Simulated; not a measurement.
## 1T-BiSBr monolayer in a perpendicular field

Aim: how the 1T-BiSBr monolayer screens a field along its normal, and what the field does to its bands. A positive field points along +c.

Main program and level: unnamed code; plane-wave DFT, PBE-D3(BJ), built-in PAW (set soft_1); PAW set soft_1.

Most raw output is cut from this account.

## (1) Set-up

The cell holds 3 atoms: 1 Br, 1 Bi and 1 S. Its edges and angles: a = 4.156 Å, b = 4.156 Å, c = 36.800 Å, α = 90.0°, β = 90.0°, γ = 120.0°. Vacuum lies along c.

## (2) Relaxation

The starting cell is a guess, so the in-plane lattice and the atoms are relaxed first, with the slab cut off from its images along the normal.

File input.yaml:

```yaml
crystal:
  lattice:
    - [4.15625, 0.0, 0.0]
    - [-2.078125, 3.5994180845, 0.0]
    - [0.0, 0.0, 36.8000743248]
  atoms:
    - { symbol: Br, position: [0.6666666667, 0.3333333333, 0.4605968958] }
    - { symbol: Bi, position: [0.0, 0.0, 0.5052766157] }
    - { symbol: S, position: [0.3333333333, 0.6666666667, 0.5394031042] }
  periodic: [true, true, false]
kpoints:
  mp_grid: { grid: [12, 12, 1] }
hamiltonian:
  xc: pbe
  dispersion: d3bj
  pseudopotentials: { kind: paw, paw: { folder: soft_1 } }
scf:
  occupations: { method: fermi_dirac, width: 0.05 }
  convergence: { dr2_threshold: 1.0e-09 }
relax:
  f_tol: 0.004
  max_steps: 90
  cell: {}
output:
  write_potential: true
  write_density: true
  volumetric_format: npy
```

The run is started by

```bash
$ dft run input.yaml --threads 2 --pin off --max-ram 3072MiB --backend cpu --events-out ev --progress --plain --runs-dir out
```

Wall time 78 s (2 threads of Arm Neoverse V1, shared host); peak memory 0.7 GiB.

Step by step:

| step | energy less that of the first step (eV) | largest force component (eV/Å) | volume (Å³) |
| --- | --- | --- | --- |
| 1 | 0.0000 | 1.4305 | 550.53 |
| 2 | -0.2185 | 0.0957 | 552.18 |
| 3 | -0.2408 | 0.0612 | 538.77 |
| 4 | -0.2505 | 0.0430 | 522.92 |
| 5 | -0.2508 | 0.0079 | 522.40 |
| 6 | -0.2508 | 0.0001 | 522.37 |
| 7* | -0.2505 | 0.0001 | 522.37 |

Relaxation steps marked * repeat the geometry before them on a plane-wave basis chosen anew for their cell, so energy and pressure can jump there.

Forces are held to the 6 operations that the run works with; a distortion that breaks them can't arise in this run.

| cell as run | before | after | change |
| --- | --- | --- | --- |
| a (Å) | 4.156 | 4.049 | -2.6 % |
| b (Å) | 4.156 | 4.049 | -2.6 % |

The atoms that moved most (Å, along periodic axes as changes of fractional coordinates times the final cell, across vacuum about the mean position):

| atom | dx | dy | dz | length |
| --- | --- | --- | --- | --- |
| Br1 | 0.000 | 0.000 | -0.270 | 0.270 |
| S3 | 0.000 | 0.000 | 0.217 | 0.217 |
| Bi2 | 0.000 | 0.000 | 0.054 | 0.054 |

Final coordinates:

```cif
data_structure
_symmetry_space_group_name_H-M 'P 1'
_symmetry_Int_Tables_number 1
_cell_length_a 4.0486
_cell_length_b 4.0486
_cell_length_c 36.8001
_cell_angle_alpha 90.000
_cell_angle_beta 90.000
_cell_angle_gamma 120.000
_cell_volume 522.37
loop_
_atom_site_label
_atom_site_type_symbol
_atom_site_fract_x
_atom_site_fract_y
_atom_site_fract_z
_atom_site_occupancy
Br1 Br 0.66667 0.33333 0.45325 1
Bi2 Bi 0.00000 0.00000 0.50674 1
S3 S 0.33333 0.66667 0.54529 1
```

This step gave:

```
gap on the k-mesh : 1.869 eV
```

The lattice constant a goes from 4.156 to 4.049 Å.

## (3) Single point, field 0

A sawtooth potential applies the field, turning back in the middle of the vacuum. With the dipole correction the typed value is the field outside the slab. The induced dipole is small, so the SCF threshold is tight.

The cell differs from the one that the last finished run ended in (c 36.800 → 21.387 Å).

File input.yaml:

```yaml
crystal:
  lattice:
    - [4.048551268, 0.0, 0.0]
    - [-2.024275634, 3.5061482467, 0.0]
    - [0.0, 0.0, 21.3872286398]
  atoms:
    - { symbol: Br, position: [0.6666666667, 0.3333333333, 0.4208118851] }
    - { symbol: Bi, position: [0.0, 0.0, 0.5128545422] }
    - { symbol: S, position: [0.3333333333, 0.6666666667, 0.5791881149] }
kpoints:
  mp_grid: { grid: [12, 12, 1] }
  band_path:
    path: [[0, 0, 0], [0.5, 0, 0], [0.33333333, 0.33333333, 0], [0, 0, 0]]
    npoints: 16
hamiltonian:
  xc: pbe
  dispersion: d3bj
  pseudopotentials: { kind: paw, paw: { folder: soft_1 } }
scf:
  occupations: { method: fermi_dirac, width: 0.02585 }
  convergence: { dr2_threshold: 1.0e-10 }
efield:
  axis: 3
  dipole_correction: true
  ramp_position: 0.97
  ramp_width: 0.06
  amplitude: 0
output:
  dos: { projected: true, e_range: [-6, 5] }
  write_potential: true
  write_density: true
  volumetric_format: npy
  elf: true
```

It took 13 s on 2 threads; peak memory 0.5 GiB.

This step gave:

```yaml
dipole_along_the_normal: 3.07e-4 e·Å
gap_along_the_path: 1.841 eV
smallest_direct_gap_along_the_path: 2.239 eV
ionisation_energy_upper_face: 6.579 eV
electron_affinity_upper_face: 4.738 eV
gap_the_smaller_of_path_and_mesh: 1.841 eV
```

Running mean over a fixed 2.5 Å (it still follows the layers) of the planar mean; the ramp of the sawtooth is left out. Electron's electrostatic potential energy less the Fermi level against z:

z (Å), electron's electrostatic potential energy less the Fermi level (eV) and a bar from the least value:
```
      3.0       5.64 ##############################
      3.5       5.64 ##############################
      4.0       5.64 ##############################
      4.5       5.64 ##############################
      5.0       5.64 ##############################
      5.5       5.63 ##############################
      6.0       5.62 ##############################
      6.5       5.54 ##############################
      7.0       5.17 #############################
      7.5       3.73 #########################
      8.0       1.53 ####################
      8.5      -0.16 ################
      9.0      -1.55 #############
      9.5      -3.75 #######
     10.0      -5.49 ###
     10.5      -5.92 ##
     11.0      -6.37 #
     11.5      -6.81 
     12.0      -5.29 ####
     12.5      -2.39 ###########
     13.0       0.22 #################
     13.5       2.42 ######################
     14.0       4.31 ###########################
     14.5       5.33 #############################
     15.0       5.57 ##############################
     15.5       5.62 ##############################
     16.0       5.63 ##############################
     16.5       5.63 ##############################
     17.0       5.63 ##############################
     17.5       5.63 ##############################
     18.0       5.63 ##############################
```

The density of states has structure finer than the step of the table below, so its rows give means over 0.25 eV, whole bins alone (the curve runs from -6 to 2.88 eV). Peaks (eV: height): -4.760: 6.39, -3.440: 5.99, -2.420: 8.03, -2.220: 13.7, -2.030: 11.9, -0.980: 13.3, 2.680: 9.18.

The density of states by energy, zero at the Fermi level of the run, which the smearing sets inside the gap; means over each step:

| energy (eV) | density of states (states/eV a cell) |
| --- | --- |
| -5.25 | 0 |
| -5.00 | 0.263 |
| -4.75 | 3.13 |
| -4.50 | 1.53 |
| -4.25 | 2.58 |
| -4.00 | 2.15 |
| -3.75 | 2.59 |
| -3.50 | 3.91 |
| -3.25 | 2.85 |
| -3.00 | 1.97 |
| -2.75 | 1.54 |
| -2.50 | 3.58 |
| -2.25 | 6.45 |
| -2.00 | 6.35 |
| -1.75 | 1.03 |
| -1.50 | 1.79 |
| -1.25 | 3.33 |
| -1.00 | 3.11 |
| -0.75 | 0 |
| -0.50 | 0 |
| -0.25 | 0 |
| 0.00 | 0 |
| 0.25 | 0 |
| 0.50 | 0 |
| 0.75 | 0 |
| 1.00 | 0.128 |
| 1.25 | 0.319 |
| 1.50 | 0.685 |
| 1.75 | 2.45 |
| 2.00 | 1.57 |
| 2.25 | 2.51 |
| 2.50 | 2.55 |
| 2.75 | 3.78 |

Projected DOS per atom over height of the atomic layer and energy from the Fermi level. Layers: Br Bi S from below.

Ten even steps from '_' (0.00 states/eV) to '@' (4.01 states/eV), each cell a mean:
```
__++::
__--..
__--..
__..__
______
______
______
______
______
____::
::..--
..__..
@@__##
==__::
::__..
==::::
::....
::....
..::..
______
______
______
```
Columns: height of the atomic layer (Å) from 9 to 12.4 (not evenly spaced); rows upwards: energy from the Fermi level (eV) from -5.96 to 2.86.

Electronic bands along the path, in eV, zero at the Fermi level of the run, which the smearing sets inside the gap:

| point | band 11 | band 12 | band 13 | band 14 | band 15 | band 16 | band 17 | band 18 |
| --- | --- | --- | --- | --- | --- | --- | --- | --- |
| Γ | -2.26 | -1.85 | -1.85 | -1.34 | 0.90 | 2.21 | 2.21 | 5.08 |
| halfway | -2.99 | -2.22 | -1.90 | -1.14 | 1.62 | 2.85 | 2.87 | 5.56 |
| M | -3.48 | -2.26 | -2.03 | -1.71 | 1.72 | 3.17 | 3.34 | 5.18 |
| halfway | -3.53 | -2.35 | -2.19 | -1.38 | 2.38 | 2.90 | 3.42 | 5.79 |
| K | -4.06 | -2.39 | -2.18 | -1.29 | 2.69 | 3.01 | 3.53 | 6.98 |
| halfway | -2.79 | -2.38 | -2.05 | -1.03 | 2.15 | 2.48 | 3.06 | 5.81 |
| Γ | -2.26 | -1.85 | -1.85 | -1.34 | 0.90 | 2.21 | 2.21 | 5.08 |

Electrostatic potential energy in the ca plane at fractional y = 0.000, with atoms of Bi within 0.2 Å of it. With pseudopotentials it is smooth inside the atoms' cores, unlike the true potential.

Values in eV, 6 rows by 16 columns, each cell a mean:
```
  3   3   3   3   3   3   3   0 -26 -39 -10   2   3   3   3   3
  3   3   3   3   3   3   3   1  -7 -15  -2   2   3   3   3   3
  3   3   3   3   3   3   1  -1   0  -1  -1   2   3   3   3   3
  3   3   3   3   3   3   2  -1  -1  -2  -1   2   3   3   3   3
  3   3   3   3   3   3   3   1 -12 -24  -4   2   3   3   3   3
  3   3   3   3   3   3   3   0 -29 -40 -12   2   3   3   3   3
```
Columns run along c (16.0 Å, from fractional 0.09 to 0.84 of the cell; values clipped at the 3rd and 97th percentile), rows up along a (4.0 Å). Atoms in or near the plane, at fractional coordinates: Bi at (0.51, 0.00).

Valence density in the ca plane at fractional y = 0.000, with atoms of Bi within 0.2 Å of it. It is the smooth field of the valence electrons, not physical close to the nuclei.

Ten steps, logarithmic in the rise over the least value, from '0' (0.0 e/Å³) to '9' (7.9 e/Å³), each cell a mean:
```
00000000000000001368997420000000000000000000
00000000000000011357775311000000000000000000
00000000000001111234443221000000000000000000
00000000000011222222222222100000000000000000
00000000000012332211122232110000000000000000
00000000000012333211112332110000000000000000
00000000000012232211222222100000000000000000
00000000000001222223333221100000000000000000
00000000000000111245664211000000000000000000
00000000000000011368986310000000000000000000
00000000000000001479997420000000000000000000
```
Columns run along c (16.0 Å, from fractional 0.17 to 0.92 of the cell), rows up along a (4.0 Å). Atoms in or near the plane, at fractional coordinates: Bi at (0.51, 0.00).

ELF in the ca plane at fractional y = 0.000, with atoms of Bi within 0.2 Å of it. It is the smooth field of the valence electrons, not physical close to the nuclei.

Values, 6 rows by 16 columns, each cell a mean:
```
0.00 0.00 0.00 0.00 0.02 0.07 0.37 0.25 0.31 0.06 0.01 0.00 0.00 0.00 0.00 0.00
0.00 0.00 0.00 0.03 0.27 0.42 0.26 0.35 0.34 0.33 0.08 0.00 0.00 0.00 0.00 0.00
0.00 0.00 0.00 0.10 0.56 0.77 0.34 0.16 0.60 0.65 0.25 0.02 0.00 0.00 0.00 0.00
0.00 0.00 0.00 0.08 0.51 0.72 0.30 0.19 0.54 0.60 0.21 0.01 0.00 0.00 0.00 0.00
0.00 0.00 0.00 0.02 0.16 0.27 0.29 0.39 0.29 0.21 0.05 0.00 0.00 0.00 0.00 0.00
0.00 0.00 0.00 0.00 0.01 0.06 0.38 0.21 0.32 0.05 0.00 0.00 0.00 0.00 0.00 0.00
```
Columns run along c (16.0 Å, from fractional 0.17 to 0.92 of the cell), rows up along a (4.0 Å). Atoms in or near the plane, at fractional coordinates: Bi at (0.51, 0.00).

The gap is 1.84 eV, with the valence edge 6.58 eV and the conduction edge 4.74 eV under the upper vacuum level. Spin-orbit coupling, left out in this run, matters for the bands of elements this heavy.

## (4) Atoms held, field 0.1 V/Å

Edit input.yaml of step 3 so:

```diff
@@ -24,7 +24,6 @@
   dipole_correction: true
-  ramp_position: 0.97
-  ramp_width: 0.06
-  amplitude: 0
+  ramp_position: 0.9299
+  ramp_width: 0.1403
+  amplitude: 0.1
 output:
-  dos: { projected: true, e_range: [-6, 5] }
   write_potential: true
@@ -32,2 +31 @@
   volumetric_format: npy
-  elf: true
```

It took 12 s on 2 threads; peak memory 0.47 GiB; 23 s of CPU time.

The dipole is 0.0400 e·Å, and the gap 1.832 eV.

## (5) Atoms held, field -0.1 V/Å

Edit input.yaml of step 4 so:

```diff
@@ -26,3 +26,3 @@
   ramp_width: 0.1403
-  amplitude: 0.1
+  amplitude: -0.1
 output:
```

The job ended after 12 s (2 threads; peak memory 0.48 GiB; 23 s of CPU time).

The dipole is -0.0394 e·Å, and the gap 1.850 eV.

## (6) Response, atoms held

This step: plane-wave DFT, PBE-D3(BJ), built-in PAW (set soft_1); response to a field along the normal, atoms held; PAW set soft_1.

The dipoles give the slope, and the difference of two potentials shows where the field is screened.

This step gave:

```yaml
equivalent_conductor_thickness_p_eps_0ae: 5.056 Å
distance_between_the_outer_atoms: 3.387 Å
```

Dipole of the cell against applied field:

| applied field (V/Å) | dipole of the cell (e·Å) |
| --- | --- |
| -0.1000 | -0.0394 |
| 0.0000 | 3.1e-4 |
| 0.1000 | 0.0400 |

Local field over the applied field, running mean. From the potentials at -0.1 and 0.1 V/Å; running mean over 2.5 Å. Local field over applied field against z:

| z (Å) | local field over applied field |
| --- | --- |
| 4.5 | 0.999 |
| 5.0 | 0.998 |
| 5.5 | 0.993 |
| 6.0 | 0.979 |
| 6.5 | 0.939 |
| 7.0 | 0.848 |
| 7.5 | 0.703 |
| 8.0 | 0.534 |
| 8.5 | 0.364 |
| 9.0 | 0.221 |
| 9.5 | 0.132 |
| 10.0 | 0.0913 |
| 10.5 | 0.0676 |
| 11.0 | 0.0619 |
| 11.5 | 0.0764 |
| 12.0 | 0.125 |
| 12.5 | 0.236 |
| 13.0 | 0.401 |
| 13.5 | 0.579 |
| 14.0 | 0.744 |
| 14.5 | 0.874 |
| 15.0 | 0.950 |
| 15.5 | 0.982 |
| 16.0 | 0.994 |
| 16.5 | 0.998 |
| 17.0 | 0.999 |

Electrons, planar mean, per unit field. Induced electron density against z:

| z (Å) | induced electron density (e/Å³ per V/Å) |
| --- | --- |
| 4.01 | 5.3e-7 |
| 4.31 | 1.2e-6 |
| 4.75 | 3.8e-6 |
| 5.05 | 8.2e-6 |
| 5.50 | 2.6e-5 |
| 5.79 | 5.4e-5 |
| 6.24 | 1.6e-4 |
| 6.53 | 3.1e-4 |
| 6.83 | 5.8e-4 |
| 7.28 | 0.00141 |
| 7.57 | 0.00232 |
| 8.02 | 0.00356 |
| 8.32 | 0.00317 |
| 8.76 | 0.00132 |
| 9.06 | 7.2e-4 |
| 9.36 | 5.2e-4 |
| 9.80 | -2.8e-4 |
| 10.10 | -3.7e-4 |
| 10.55 | 1.1e-4 |
| 10.84 | 5.6e-4 |
| 11.29 | 7.4e-4 |
| 11.58 | -4.2e-5 |
| 12.03 | -0.00105 |
| 12.33 | -0.00120 |
| 12.62 | -0.00156 |
| 13.07 | -0.00310 |
| 13.37 | -0.00334 |
| 13.81 | -0.00220 |
| 14.11 | -0.00137 |
| 14.56 | -5.9e-4 |
| 14.85 | -3.2e-4 |
| 15.15 | -1.7e-4 |
| 15.59 | -6.3e-5 |
| 15.89 | -3.1e-5 |
| 16.34 | -1.1e-5 |
| 16.63 | -5.2e-6 |
| 17.08 | -1.7e-6 |
| 17.38 | -8.2e-7 |

The smaller of the gaps on the path and on the k-mesh, counted as 0 under 0.03 eV. Gap against applied field:

| applied field (V/Å) | gap (eV) |
| --- | --- |
| -0.1000 | 1.85 |
| 0.0000 | 1.84 |
| 0.1000 | 1.83 |

By hand: between -0.1 and 0.1 V/Å the dipole changes by 0.07933 e·Å, a slope of 0.3967 e·Å²/V. A perfect conductor of thickness t has p = ε₀AEt, so t = 180.95 × 0.3967 / 14.195 = 5.06 Å (e/ε₀ = 180.95 V·Å, A in Å²).

The induced dipole is that of a conductor 5.06 Å thick.

## (7) Results

```json
{
 "gap without field": "1.84 eV",
 "ionisation energy, upper face": "6.58 eV",
 "electron affinity, upper face": "4.74 eV",
 "equivalent conductor thickness, atoms held": "5.06 Å"
}
```

The induced dipole equals that of a perfect conductor 5.06 Å thick, while the outer atoms lie 3.39 Å apart; an out-of-plane ε follows only once a thickness t is chosen, by 1 − 1/ε = 5.06 Å / t. The gap stays within 0.01 eV of 1.84 eV over the fields run, up to 0.1 V/Å in size. Semilocal functionals give gaps that are too small, and excitons are not included. Spin-orbit coupling is left out, which matters for the bands of elements this heavy.

[Logs are printed without paths, hosts, clocks, repeated set-up lines and the standing remarks that a program may print on its own settings, such as how far it seeks lower states.]

[Hosts, paths, dates, database ids (printed as entryN), source tags and the programs' standing remarks are cut or masked in the printed files.]

[Maps of the electrostatic potential energy from the program leave out the sawtooth potential of an applied field or a dipole correction, so their vacuum need not be flat; planar profiles and work functions include it.]

[The density of states shown here was stored with 400 of the rows of the run's finer table, so its peaks can read low, often by over a quarter, or be missed, and its means over a window can be off by a tenth or more.]
